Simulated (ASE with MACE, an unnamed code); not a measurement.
# Adsorption of diethylzinc on HO:Si(111): energy and structure

How much energy does the adsorption of diethylzinc on HO:Si(111) release or cost, and how far does that hang on the level of theory?

Calculated with the unnamed code: Kohn-Sham DFT, PBE+D3(BJ), PAW (set soft_2), plane waves; cutoff 420 eV, fermi-dirac smearing of 0.025 eV (for the slabs). Every cell is relaxed with this functional, then solved at fixed geometry with r2SCAN+D4, PBE+D3(BJ) on a denser mesh, PBE, RPBE+D3(BJ) and HSE06+D3(BJ). Cutoffs: 420 eV for PBE+D3(BJ), PBE, RPBE+D3(BJ) and HSE06+D3(BJ); 500 eV for r2SCAN+D4.

**The cells**

The cell holds 81 atoms: 54 Si, 18 H and 9 O. Its edges and angles: a = 11.604 Å, b = 11.604 Å, c = 26.701 Å, α = 90.0°, β = 90.0°, γ = 120.0°. It derives from Si (HO:Si(111)). The starting structure: Diamond Si(111), 3 x 3 cells, three bilayers, OH on the upper face and H on the lower (lattice constants typed as starting values near PBE's), about 15 Å of vacuum, lower atoms held. Vacuum lies along c. 27 atoms are held.

- Diethylzinc on HO:Si(111): one whole molecule of diethylzinc lowered over an O-H group, eased by MACE.

Molecules sit alone in boxes of 18 to 19 Å, at Γ at every level, with a smearing of 0.01 eV.

The input of the single point on the relaxed bare surface:

```yaml
crystal:
  lattice:
    - [11.60362, 0.0, 0.0]
    - [-5.80181, 10.04903, 0.0]
    - [0.0, 0.0, 26.70113]
  atoms:
    - { symbol: Si, position: [0.0, 0.0, 0.09288] }
    - { symbol: Si, position: [0.22222, 0.11111, 0.12245] }
    - { symbol: Si, position: [0.222, 0.11118, 0.20971] }
    - { symbol: Si, position: [0.11088, 0.22227, 0.23781] }
    [... 75 atom lines left out ...]
    - { symbol: O, position: [0.67459, 0.65825, 0.4168] }
    - { symbol: H, position: [0.63174, 0.70017, 0.43435] }
kpoints:
  mp_grid: { grid: [1, 1, 1] }
hamiltonian:
  xc: pbe
  dispersion: d3bj
scf:
  occupations: { method: fermi_dirac, width: 0.025 }
output:
  forces: true
  populations: true
  dos:
    method: { smearing: { sigma: 0.08 } }
    de: 0.1
    projected: { site_lists: { H: [H], O: [O], Si: [Si] } }
  eigenvalues: true
  write_density: true
  write_potential: true
  volumetric_format: npy
```

```
                     cell        formula  k-mesh  relaxation steps  gain on relaxing (eV)  free energy, PBE+D3(BJ) (eV)  Kohn-Sham gap (eV)  time of its runs on this page
               HO:Si(111)      Si54H18O9   1×1×1                 7                   0.69                    -39735.991                1.05                           48 s
diethylzinc on HO:Si(111)  ZnSi54H28C4O9   1×1×1                39                   1.06                    -44219.530                1.03                           92 s
              diethylzinc        ZnH10C4   1×1×1                 5                   0.10                     -4482.980                4.53                           37 s
```

The gap is that between the highest filled and lowest empty Kohn-Sham level; a dash marks none computed or no clear gap.

**Reaction energies**

Products less reactants, from the free energies above and their like at the other levels, in eV; negative values release energy:

| change | PBE+D3(BJ) | r2SCAN+D4 | PBE+D3(BJ), denser mesh | PBE | RPBE+D3(BJ) | HSE06+D3(BJ) |
| --- | --- | --- | --- | --- | --- | --- |
| adsorption of diethylzinc | -0.56 | -0.55 | -0.54 | -0.05 | -0.58 | -0.59 |

Worked for the first row at PBE+D3(BJ): (-44219.530) − (-39735.991) − (-4482.980) = -0.559 eV (from unrounded energies).

**What the relaxations did**

Bonds are pairs closer than 1.18 times the sum of covalent radii, pairs of two metal atoms left out; a bond counts as made or broken only if it crosses from under that bound to over 1.3 times, or back. All concern the added atoms.

| cell | bonds to the surface at the end | nearest contact (Å) | made in DFT | broken in DFT | largest move (Å) |
| --- | --- | --- | --- | --- | --- |
| diethylzinc on HO:Si(111) | none | H–H 1.80 | none | none | 2.78 |

**Findings**

The change releases 0.56 eV at PBE+D3(BJ). The molecule stays whole, with no bond to the surface by this rule. A surface atom stands 0.9 Å from its place in the starting slab, so the energy holds a rearrangement of the surface too. At the same geometries the levels give -0.59 (HSE06+D3(BJ)) to -0.05 eV (PBE), the denser mesh moves it by +0.02 eV and the D3 term supplies -0.51 eV of it.

Limits: These are static energies with no barriers, zero-point energy or heat. Where a gas molecule is taken up, its entropy is lost, which at room temperature and above is worth several tenths of an eV to over 1 eV a molecule and isn't counted. All slabs, the starting one too, were first eased by a machine-learned potential, and one starting arrangement a cell was relaxed; others may lie lower. Only one face is changed, and the cells carry no dipole correction. Levels with D3 or D4 differ in the size of their dispersion terms as well as in the functional. In some runs the program notes that positions were snapped to a detected symmetry and the exchange-correlation potential is rough where the density is thin.

Measured cost of this study's runs, whether or not they are used above (Si6H2O; ZnSi54H28C4O9; ZnH10C4, 15 to 96 atoms), on shared hosts:

| program | run | level | k-mesh | cutoff | hardware | runs | wall time |
| --- | --- | --- | --- | --- | --- | --- | --- |
| unnamed code | SCF | PBE+D3(BJ) | 1×1×1 to 2×2×1 | 420 eV | 1 × NVIDIA H100 80GB HBM3 with 6 threads of AMD EPYC 7R13 (Zen 3) | 4 | 2.8 to 6.4 s each |
| unnamed code | relaxation of atoms | PBE+D3(BJ) | 1×1×1 | 420 eV | 1 × NVIDIA H100 80GB HBM3 with 6 threads of AMD EPYC 7R13 (Zen 3) | 3 | 7.3 to 57 s each |
| unnamed code | SCF and DOS | PBE+D3(BJ) | 1×1×1 | 420 eV | 1 × NVIDIA H100 80GB HBM3 with 6 threads of AMD EPYC 7R13 (Zen 3) | 3 | 3.5 to 4.7 s each |
| unnamed code | SCF | r2SCAN+D4 | 1×1×1 | 500 eV | 1 × NVIDIA H100 80GB HBM3 with 6 threads of AMD EPYC 7R13 (Zen 3) | 3 | 5.6 to 7.7 s each |
| unnamed code | SCF | PBE | 1×1×1 | 420 eV | 1 × NVIDIA H100 80GB HBM3 with 6 threads of AMD EPYC 7R13 (Zen 3) | 3 | 3 to 3.7 s each |
| unnamed code | SCF | RPBE+D3(BJ) | 1×1×1 | 420 eV | 1 × NVIDIA H100 80GB HBM3 with 6 threads of AMD EPYC 7R13 (Zen 3) | 3 | 2.5 to 3.6 s each |
| unnamed code | SCF | HSE06+D3(BJ) | 1×1×1 | 420 eV | 1 × NVIDIA H100 80GB HBM3 with 6 threads of AMD EPYC 7R13 (Zen 3) | 3 | 8.8 to 12 s each |

[Logs are printed without paths, hosts, clocks, repeated set-up lines and the standing remarks that a program may print on its own settings, such as how far it seeks lower states.]

[Hosts, paths, dates, database ids (printed as entryN), source tags and the programs' standing remarks are cut or masked in the printed files.]
